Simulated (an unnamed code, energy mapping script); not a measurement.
# CrSe2 in the CdI2 structure: exchange couplings from total energies

Aim: the exchange couplings of CrSe2 in the CdI2 structure from the energies of a few collinear orders, and the ordering temperature that they give.

Method: PBEsol with U = 2.45 eV on Cr d, ortho-atomic projectors; plane waves, U on orthogonalised atomic orbitals unless named otherwise, collinear spin, no spin–orbit coupling, in the unnamed code.

## Step 1: The structure

It takes space group P-3m1 (No. 164, trigonal). Conventional cell: a = 3.596 Å, b = 3.596 Å, c = 5.418 Å, α = 90.00°, β = 90.00°, γ = 120.00°. Cr has 6 Se at 2.53 Å nearest. Nearest to Se lie 3 Cr at 2.53 Å. CdI2 prototype, lattice guessed from radii. Farther neighbours and most contacts between anions are not listed.

This cell was built for the study (CdI2 prototype, lattice guessed from radii), not taken from an experiment; the compound need not form in this structure.

The cell was relaxed beforehand in the unnamed code under PBE with U = 4.02 eV on Cr d, ortho-atomic projectors, D3(BJ) dispersion, from parallel moments.

A Hubbard U penalises fractional filling of the shell. It raises the cost of virtual hops to the neighbours, so couplings that rest on such hops usually weaken.

## Step 2: Which atoms carry moments

One run in the crystal's own cell, under PBEsol with U = 3.85 eV on Cr d, ortho-atomic projectors, shows which elements keep a moment. Transition or f elements with 0.3 μB or more enter the spin model; moments induced on other atoms do not.

input.yaml

```yaml
crystal:
  lattice:
    - [3.595997966, 0.0, 0.0]
    - [-1.797998983, 3.114225591, 0.0]
    - [0.0, 0.0, 5.418453602]
  atoms:
    - { symbol: Cr, position: [0.0, 0.0, 0.0], spin: 3.0 }
    - { symbol: Se, position: [0.333333333, 0.666666667, 0.265310195] }
    - { symbol: Se, position: [0.666666667, 0.333333333, 0.734689805] }
magnetization:
  spin_polarized: true
kpoints:
  mp_grid: { grid: [8, 8, 5] }
hamiltonian:
  xc: pbesol
  hubbard:
    sites: [{ species: Cr, l: d, u_eff: 3.85 }]
    projectors: ortho-atomic
scf:
  occupations: { method: fermi_dirac, width: 0.05 }
output:
  eigenvalues: true
```

Run with:

```console
> dft run input.yaml --threads 4 --pin off --max-ram 8192MiB --backend cpu --events-out ev --progress --plain --runs-dir out
```

Numbers of over 12 decimals in the logs are rounded to 6 here.

Log:

```text
Engine: dft, aarch64-unknown-linux-gnu
Pseudopotentials: kind: paw
Pseudopotential: Cr, paw, valence charge 14, recommended cutoff 420 eV (normal), Cr.paw
Pseudopotential: Se, paw, valence charge 16, recommended cutoff 420 eV (normal), Se.paw
Functional definition: PBEsol
  exchange = pbesol_x
  correlation = pbesol_c
Crystal: 3 atoms, lattice volume = 60.680 Å³
Basis set: ecut = 420 eV, 1147 PW (Γ)
Bands: 30, of which v1, the nominal top of the filled ones, is band 23 counted from 1 (22 counted from 0)
Symmetry: 12 space group operations
Space group: P-3m1 (ITA 164), of the structure as read, at distance tolerance 3.9e-5 Å
Magnetic group: BNS 164.85 (UNI 1315), of the structure as read, at distance tolerance 3.9e-5 Å
k-points: 40 of 320
Non-local potential: Cr, projectors of the file, l = 0: 3, l = 1: 2, l = 2: 3, l = 3: 1
Non-local potential: Se, projectors of the file, l = 0: 2, l = 1: 2, l = 2: 3, l = 3: 1
PAW form: soft (Blöchl's): semilocal exchange-correlation on the pseudo side does not see the compensation charge
PAW frozen core: Cr, regenerated for the run's functional, and the local potential with it (the file was generated under x = pbe(κ = 0.804, μ = 0.219515), c = pbe(β = 0.066725))
PAW frozen core: Se, regenerated for the run's functional, and the local potential with it (the file was generated under x = pbe(κ = 0.804, μ = 0.219515), c = pbe(β = 0.066725))
PAW one-centre angular grid: Cr, 590 points (default); XC on 64 Gauss nodes
PAW one-centre angular grid: Se, 590 points (default); XC on 64 Gauss nodes
Initial density: superposition of atomic densities (chi_scale 0.1, normalization cell, long waves kept (reshape's long-wave potential 0.04 eV rms))
Starting moments: Σ|m| = 3 μB on 1 of 3 sites
Initial wavefunctions: pseudopotential atomic-orbital guess
Functional: x = pbesol(κ = 0.804, μ = 0.123457), c = pbesol(β = 0.046)
SCF iter   1: F=—  HF=-14196.029317 eV  |F-HF|=—  |Δ(HF+E_count)|=         —  Δρ=2.97e-2 (↑2.97e-2 ↓2.54e-2)  dr2=1.94e0  dr2_m=2.10e-1  M=2.746 μB ∫|m|=3.963 μB  β_m=1.00  ethr=3.10e-3  ⟨swp⟩=5.6  Hψ=8859  notcnv=0
preconditioner: auto → Kerker (q_TF=auto, 2.605 Å⁻¹)  [metal: Δε(μ)=0.030 eV  Ē_g=9.528 eV  σ=0.050 eV  W_gap=0.15  n_scr=22 (ndim 8)  ℏωp=20.2 eV  f_vac=0.007  D(μ)=1.83/eV (n_scr^D=22)]
spin=Collinear: Kerker preconditioning applied to the charge; magnetization (m = ρ↑ − ρ↓) channel mixes plain (no charge-response kernel on spin).
SCF iter   2: F=—  HF=-14196.333583 eV  |F-HF|=—  |Δ(HF+E_count)|=   3.04e-1  Δρ=1.65e-2 (↑1.65e-2 ↓1.55e-2)  dr2=1.20e0  dr2_m=1.30e-2  M=2.618 μB ∫|m|=4.296 μB  β_m=1.00  ethr=3.10e-3  ⟨swp⟩=2.0  Hψ=3464  notcnv=0  defer=127
[...]
SCF iter  13: F=—  HF=-14196.286609 eV  |F-HF|=—  |Δ(HF+E_count)|=   3.77e-6  Δρ=5.44e-5 (↑5.44e-5 ↓1.10e-5)  dr2=1.86e-6  dr2_m=3.50e-7  M=2.617 μB ∫|m|=4.296 μB  β_m=0.93  ethr=2.03e-8  ⟨swp⟩=2.5  Hψ=4097  notcnv=0  defer=130
SCF iter  14: F=—  HF=-14196.286609 eV  |F-HF|=—  |Δ(HF+E_count)|=   7.66e-8  Δρ=2.74e-5 (↑2.74e-5 ↓7.96e-6)  dr2=7.14e-7  dr2_m=5.96e-8  M=2.617 μB ∫|m|=4.295 μB  β_m=0.96  ethr=4.04e-9  ⟨swp⟩=1.2  Hψ=2309  notcnv=0  defer=130
iter 15 met the thresholds in force, and the SCF goes on: an eigenvalue changes by 0.66 meV, over its tolerance of 0.50 meV (output.eigenvalues, Limitations)
SCF iter  15: F=-14196.286609 eV  HF=-14196.286609 eV  |F-HF|=1.68e-8  |Δ(HF+E_count)|=   9.39e-8  Δρ=2.46e-6 (↑2.46e-6 ↓1.40e-6)  dr2=2.10e-8  dr2_m=3.20e-10  M=2.617 μB ∫|m|=4.295 μB  β_m=0.98  ethr=2.17e-10  ⟨swp⟩=6.0  Hψ=7602  notcnv=0
SCF iter  16: F=-14196.286609 eV  HF=-14196.286609 eV  |F-HF|=5.31e-10  |Δ(HF+E_count)|=   2.20e-9  Δρ=3.74e-7 (↑3.74e-7 ↓3.70e-7)  dr2=1.16e-9  dr2_m=3.09e-12  M=2.617 μB ∫|m|=4.295 μB  ethr=4.56e-11  ⟨swp⟩=1.0  Hψ=5114  notcnv=0
SCF 1 converged in 16 iterations: F = -14196.286609 eV  dr2 = 1.16e-9
[...]
SCF converged after 16 iterations
an eigenvalue changed by more than its tolerance at an iteration that met the thresholds in force, so the SCF went on 1 time: the last check found none over its tolerance
Magnetization: 2.6168 μB (24.3084 up, 21.6916 down)
Absolute magnetization: 4.2562 μB (∫|ρ↑−ρ↓|, with the PAW one-centre terms)
Spin contamination: 0.5566 ħ² per cell (⟨S²⟩ above its minimum at these occupations)
Per-site moments (μB) at R_I (Å): [(3.103474, 1.041676), (-0.299249, 1.041676), (-0.299249, 1.041676)]
Free energy (F): -14196.286609 eV
Harris-Foulkes:  -14196.286609 eV  (|F-HF|=5.31e-10)
Internal energy: -14196.271017 eV  (E = F + TS)
E sigma→0 (E₀):  -14196.278813 eV
Entropy (-TS):   -0.015592 eV (-5.197 meV/atom)
Fermi energy:    9.641115 eV
--- Per-component energies (eV) ---
  E_band       = -969.414408
  E_kinetic    = 577.988765
  E_local      = -6273.751538  (includes V_loc(G=0)·N_el)
  E_nonlocal   = -1100.021440
  E_hartree    = 3005.621247
  E_xc         = -343.663413
  E_vxc        = -371.597805  (∫ρ·V_xc dr)
  E_hubbard    = 2.111065  (on-site DFT+U / exact-exchange correction)
  E_vhub       = -5.066460  (the Hubbard potential's part of the band-sum identity)
  E_paw        = -4906.474093  (= ΣΔE_a)
  E_vpaw       = 191.793342  (= ΣTr[D̂ρ^β])
  E_aug_tail   = -0.000807  (compensation charges beyond the density's cutoff)
  E_ewald      = -5160.257703
  E_core_change = 2.176900  (= ΣΔE_core)
  E_smearing   = -0.015592  (= −TS)
  E_closure    = 0.000000  (closes the sum)
  Σ components = -14196.286609   (vs F -14196.286609, Δ=0.00e0)
--- Band table (eV; the first three rows and the last of 80) ---
  k-point 0 ↑: bands = [... 19 lower, 7.5967, 7.5967, 7.9526, 10.6947, 10.6947, 11.4815, 12.1629, 12.1629, ... 3 higher]
  k-point 1 ↑: bands = [... 19 lower, 7.5925, 7.5925, 7.9356, 10.5071, 10.5071, 10.6651, 12.4065, 12.4065, ... 3 higher]
  k-point 2 ↑: bands = [... 19 lower, 7.5864, 7.5864, 7.8636, 9.4340, 10.2683, 10.2683, 12.7462, 12.7462, ... 3 higher]
  k-point 39 ↓: bands = [... 19 lower, 7.1427, 8.8739, 9.0947, 13.6460, 14.0672, 14.1519, 14.3213, 14.7589, ... 3 higher]
Occupation matrices written to <dir>
```

Run time: 3.9 s. Hardware: 4 threads of Arm Neoverse V1, shared host; peak memory 0.45 GiB.

In the SCF lines HF is the Harris–Foulkes energy and dr2 the Hartree energy of the density residual, in eV; the loop may stop once dr2 is under the threshold and the program's other checks hold. Hψ counts applications of the Hamiltonian.

Spin moment in the sphere by atom:

| atom | spin moment in the sphere (μB) |
| --- | --- |
| Cr1 | 3.10 |
| Se2 | -0.30 |
| Se3 | -0.30 |

The run ends ferromagnetic; Cr carries the moments.

## Step 3: One set of occupation matrices for all orders

A corrected shell can settle in several orbital fillings. One parallel run, with an occupation width a fifth wider than the orders use, therefore is to supply the occupation matrices. All orders start from them.

input.yaml, the sections that differ from step 2:

```yaml
kpoints:
  mp_grid: { grid: [12, 12, 7] }
hamiltonian:
  xc: pbesol
  hubbard:
    sites: [{ species: Cr, l: d, u_eff: 2.45 }]
    projectors: ortho-atomic
scf:
  occupations: { method: fermi_dirac, width: 0.036 }
# crystal, magnetization, output: as in step 2
```

Log:

```text
[...]
Crystal: 3 atoms, lattice volume = 60.680 Å³
Basis set: ecut = 420 eV, 1147 PW (Γ)
Bands: 30, of which v1, the nominal top of the filled ones, is band 23 counted from 1 (22 counted from 0)
Symmetry: 12 space group operations
[...]
k-points: 112 of 1008
[...]
Starting moments: Σ|m| = 3 μB on 1 of 3 sites
[...]
SCF iter   1: F=—  HF=-14197.024671 eV  |F-HF|=—  |Δ(HF+E_count)|=         —  Δρ=3.24e-2 (↑3.24e-2 ↓2.46e-2)  dr2=1.87e0  dr2_m=2.21e-1  M=2.590 μB ∫|m|=3.677 μB  β_m=1.00  ethr=3.10e-3  ⟨swp⟩=5.2  Hψ=24882  notcnv=0
[...]
SCF iter  14: F=-14197.099618 eV  HF=-14197.099618 eV  |F-HF|=4.49e-9  |Δ(HF+E_count)|=   5.10e-8  Δρ=1.61e-6 (↑1.61e-6 ↓1.46e-6)  dr2=7.01e-9  dr2_m=7.92e-11  M=2.546 μB ∫|m|=3.942 μB  ethr=2.17e-10  ⟨swp⟩=6.3  Hψ=21083  notcnv=0
SCF 1 converged in 14 iterations: F = -14197.099618 eV  dr2 = 7.01e-9
[...]
SCF converged after 14 iterations
Magnetization: 2.5461 μB (24.2731 up, 21.7269 down)
Absolute magnetization: 3.9093 μB (∫|ρ↑−ρ↓|, with the PAW one-centre terms)
[...]
Per-site moments (μB) at R_I (Å): [(2.915591, 1.041676), (-0.250826, 1.041676), (-0.250826, 1.041676)]
Free energy (F): -14197.099618 eV
[...]
Internal energy: -14197.093194 eV  (E = F + TS)
E sigma→0 (E₀):  -14197.096406 eV
Entropy (-TS):   -0.006424 eV (-2.141 meV/atom)
Fermi energy:    9.741176 eV
[...]
--- Band table (eV; the first three rows and the last of 224) ---
  k-point 0 ↑: bands = [... 19 lower, 8.0291, 8.0291, 8.4104, 10.6610, 10.6610, 11.4488, 12.2239, 12.2239, ... 3 higher]
  k-point 1 ↑: bands = [... 19 lower, 8.0250, 8.0250, 8.3782, 10.5546, 10.5546, 10.9996, 12.3585, 12.3585, ... 3 higher]
  k-point 2 ↑: bands = [... 19 lower, 8.0158, 8.0158, 8.2372, 10.1159, 10.3536, 10.3536, 12.6276, 12.6276, ... 3 higher]
  k-point 111 ↓: bands = [... 19 lower, 6.8047, 8.8842, 8.8842, 13.1484, 13.3186, 13.3186, 14.1063, 14.1063, ... 3 higher]
Occupation matrices written to <dir>
```

Elapsed: 7.9 s, on 4 threads; peak memory 0.62 GiB.

Numbers from this step:

* final state: ferromagnetic
* electrons in the corrected shells: 4.851 e
* largest moment: 2.916 μB

## Step 4: Parallel start in cell A (6 atoms)

Each cell gets its own parallel run on the same mesh, so that most of the mesh error cancels in the differences.

input.yaml

```yaml
crystal:
  lattice:
    - [-3.595997966, 0.0, 0.0]
    - [0.0, 0.0, -5.418453602]
    - [0.0, -6.228451182, 0.0]
  atoms:
    - { symbol: Cr, position: [0.5, 0.0, 0.5], spin: 3.0 }
    - { symbol: Cr, position: [0.0, 0.0, 0.0], spin: 3.0 }
    - { symbol: Se, position: [0.500000001, 0.734689805, 0.166666666] }
    - { symbol: Se, position: [0.0, 0.734689805, 0.666666666] }
    - { symbol: Se, position: [0.0, 0.265310195, 0.333333334] }
    - { symbol: Se, position: [0.499999999, 0.265310195, 0.833333334] }
magnetization:
  spin_polarized: true
kpoints:
  mp_grid: { grid: [10, 7, 6] }
hamiltonian:
  xc: pbesol
  hubbard:
    sites:
      - { species: Cr, l: d, u_eff: 2.45 }
      - { site: 0, l: d, u_eff: 2.45, starting_ns: [{ spin: up, occupation_matrix: cr1_major }, { spin: down, occupation_matrix: cr1_minor }] }
      - { site: 1, l: d, u_eff: 2.45, starting_ns: [{ spin: up, occupation_matrix: cr1_major }, { spin: down, occupation_matrix: cr1_minor }] }
    projectors: ortho-atomic
    occupation_matrices:
      cr1_major:
        matrix:
          - [0.958, 0.0, 0.0, 0.0, 0.0]
          - [0.0, 0.703, 0.0, 0.0, -0.167]
          - [0.0, 0.0, 0.703, -0.167, 0.0]
          - [0.0, 0.0, -0.167, 0.845, 0.0]
          - [0.0, -0.167, 0.0, 0.0, 0.845]
      cr1_minor:
        matrix:
          - [0.072, 0.0, 0.0, 0.0, 0.0]
          - [0.0, 0.216, 0.0, 0.0, 0.1]
          - [0.0, 0.0, 0.216, 0.1, 0.0]
          - [0.0, 0.0, 0.1, 0.147, 0.0]
          - [0.0, 0.1, 0.0, 0.0, 0.147]
scf:
  occupations: { method: fermi_dirac, width: 0.03 }
output:
  eigenvalues: true
  write_density: true
  write_potential: true
  elf: true
  volumetric_format: npy
```

Log:

```text
[...]
Crystal: 6 atoms, lattice volume = 121.360 Å³
Basis set: ecut = 420 eV, 2331 PW (Γ)
Bands: 59, of which v1, the nominal top of the filled ones, is band 46 counted from 1 (45 counted from 0)
Symmetry: 8 space group operations
[...]
k-points: 132 of 420
[...]
Starting moments: Σ|m| = 6 μB on 2 of 6 sites
[...]
SCF iter   1: F=—  HF=-28394.433367 eV  |F-HF|=—  |Δ(HF+E_count)|=         —  Δρ=3.51e-2 (↑3.51e-2 ↓2.47e-2)  dr2=3.60e0  dr2_m=5.04e-1  M=5.287 μB ∫|m|=7.128 μB  β_m=1.00  ethr=3.10e-3  ⟨swp⟩=5.9  Hψ=51159  notcnv=0  defer=13
[...]
SCF iter  14: F=-28394.199024 eV  HF=-28394.199024 eV  |F-HF|=8.35e-8  |Δ(HF+E_count)|=   1.90e-9  Δρ=6.65e-6 (↑6.65e-6 ↓1.25e-6)  dr2=9.21e-8  dr2_m=8.75e-9  M=5.062 μB ∫|m|=7.906 μB  ethr=1.09e-10  ⟨swp⟩=1.0  Hψ=30945  notcnv=0
SCF 1 converged in 14 iterations: F = -28394.199024 eV  dr2 = 9.21e-8
[...]
SCF converged after 14 iterations
Magnetization: 5.0620 μB (48.5310 up, 43.4690 down)
Absolute magnetization: 7.8391 μB (∫|ρ↑−ρ↓|, with the PAW one-centre terms)
[...]
Per-site moments (μB) at R_I (Å): [(2.914506, 1.041676), (2.914506, 1.041676), (-0.255376, 1.041676), (-0.255376, 1.041676), (-0.255376, 1.041676), (-0.255376, 1.041676)]
Free energy (F): -28394.199024 eV
[...]
Internal energy: -28394.191588 eV  (E = F + TS)
E sigma→0 (E₀):  -28394.195306 eV
Entropy (-TS):   -0.007436 eV (-1.239 meV/atom)
Fermi energy:    9.744692 eV
[...]
--- Specified on-site occupations, and those of the state reported ---
  electrons in the specified blocks: 9.7040 specified, 9.7037 found
  site 0 (l=d) ↑: largest change of an orbital's occupation 0.0014; electrons 4.0540 specified, 4.0525 found; spectral distance 0.0014
[...]
site 0 (l=d) ↓: largest change of an orbital's occupation 0.0006; electrons 0.7980 specified, 0.7994 found; spectral distance 0.0008
[...]
--- Band table (eV; the first three rows and the last of 264) ---
  k-point 0 ↑: bands = [... 42 lower, 8.2784, 8.3540, 8.3645, 8.4124, 8.8752, 10.6637, 10.6650, 11.4512, ... 9 higher]
  k-point 1 ↑: bands = [... 42 lower, 7.9785, 8.3673, 8.4321, 8.7600, 9.0215, 10.1832, 10.5268, 11.1119, ... 9 higher]
  k-point 2 ↑: bands = [... 42 lower, 7.8176, 8.2238, 8.6223, 9.2318, 9.3147, 9.3916, 10.1744, 10.4330, ... 9 higher]
  k-point 131 ↓: bands = [... 42 lower, 9.2193, 9.2193, 12.6564, 12.6564, 13.2494, 13.2494, 13.3669, 13.3669, ... 9 higher]
Occupation matrices written to <dir>
```

It took 46 s on 4 threads; peak memory 1.6 GiB.

Spin moment in the sphere by atom:

| atom | spin moment in the sphere (μB) |
| --- | --- |
| Cr1 | 2.91 |
| Cr2 | 2.91 |
| Se3 | -0.26 |
| Se4 | -0.26 |
| Se5 | -0.26 |
| Se6 | -0.26 |

The run ends ferromagnetic.

Spin density in the bc plane at fractional x = 0.000, with atoms of Cr and Se within 0.2 Å of it.

Ten even steps from '_' (-0.1 e/Å³) to '@' (4.0 e/Å³), each cell a mean:
```
##--..____________________..==
::..________________________..
______________________________
______________________________
______________________________
______________________________
______________________________
______________________________
______________________________
______________________________
______________________________
______________________________
______________________________
______________________________
____________________________..
==..______________________..--
@@==..____________________::##
```
Columns run along b (5.4 Å), rows up along c (6.2 Å). Atoms in or near the plane, at fractional coordinates: Cr at (0.00, 0.00), Se at (0.73, 0.67), Se at (0.27, 0.33).

ELF in the bc plane at fractional x = 0.000, with atoms of Cr and Se within 0.2 Å of it. It is the smooth field of the valence electrons, not physical close to the nuclei.

Values, 17 rows by 15 columns, each cell a mean:
```
0.88 0.71 0.30 0.14 0.13 0.08 0.03 0.02 0.03 0.07 0.14 0.17 0.17 0.47 0.81
0.57 0.38 0.16 0.16 0.15 0.09 0.04 0.04 0.12 0.30 0.45 0.47 0.31 0.20 0.40
0.18 0.14 0.14 0.16 0.13 0.08 0.05 0.10 0.40 0.65 0.74 0.76 0.70 0.45 0.21
0.19 0.12 0.12 0.12 0.09 0.06 0.06 0.26 0.67 0.79 0.78 0.75 0.78 0.72 0.46
0.25 0.10 0.07 0.06 0.05 0.04 0.09 0.46 0.79 0.80 0.54 0.39 0.59 0.71 0.57
0.26 0.09 0.05 0.04 0.03 0.03 0.10 0.53 0.82 0.77 0.37 0.17 0.44 0.68 0.57
0.24 0.11 0.11 0.13 0.12 0.08 0.09 0.40 0.77 0.80 0.60 0.46 0.62 0.70 0.55
0.20 0.23 0.37 0.48 0.49 0.38 0.20 0.20 0.56 0.76 0.77 0.75 0.74 0.66 0.44
0.24 0.47 0.66 0.72 0.74 0.72 0.56 0.24 0.22 0.48 0.63 0.65 0.60 0.45 0.25
0.35 0.62 0.72 0.67 0.66 0.78 0.79 0.53 0.16 0.13 0.22 0.27 0.24 0.17 0.15
0.41 0.65 0.64 0.35 0.28 0.62 0.83 0.72 0.26 0.05 0.04 0.05 0.06 0.07 0.14
0.42 0.65 0.64 0.33 0.25 0.61 0.83 0.73 0.27 0.05 0.03 0.04 0.05 0.06 0.14
0.37 0.65 0.75 0.66 0.63 0.77 0.80 0.61 0.17 0.05 0.06 0.08 0.09 0.10 0.14
0.21 0.46 0.72 0.79 0.79 0.77 0.68 0.35 0.08 0.06 0.09 0.13 0.15 0.13 0.13
0.31 0.21 0.36 0.60 0.65 0.57 0.37 0.12 0.04 0.06 0.12 0.17 0.15 0.16 0.31
0.76 0.50 0.21 0.23 0.28 0.20 0.09 0.03 0.03 0.06 0.12 0.15 0.15 0.36 0.71
0.93 0.79 0.37 0.14 0.12 0.08 0.03 0.01 0.02 0.05 0.10 0.13 0.19 0.59 0.89
```
Columns run along b (5.4 Å), rows up along c (6.2 Å). Atoms in or near the plane, at fractional coordinates: Cr at (0.00, 0.00), Se at (0.73, 0.67), Se at (0.27, 0.33).

(Continued in part 2 of 3.)

[Logs and program files are shortened in this print: banners, set-up blocks, solver, clock and traceback lines can be left out without a mark of their own.]

[Logs are printed without paths, hosts, clocks, repeated set-up lines and the standing remarks that a program may print on its own settings, such as how far it seeks lower states.]

[Hosts, paths, dates, database ids (printed as entryN), source tags and the programs' standing remarks are cut or masked in the printed files.]

[Where a cell is said to come from a database of computed structures, the database is the Materials Project.]
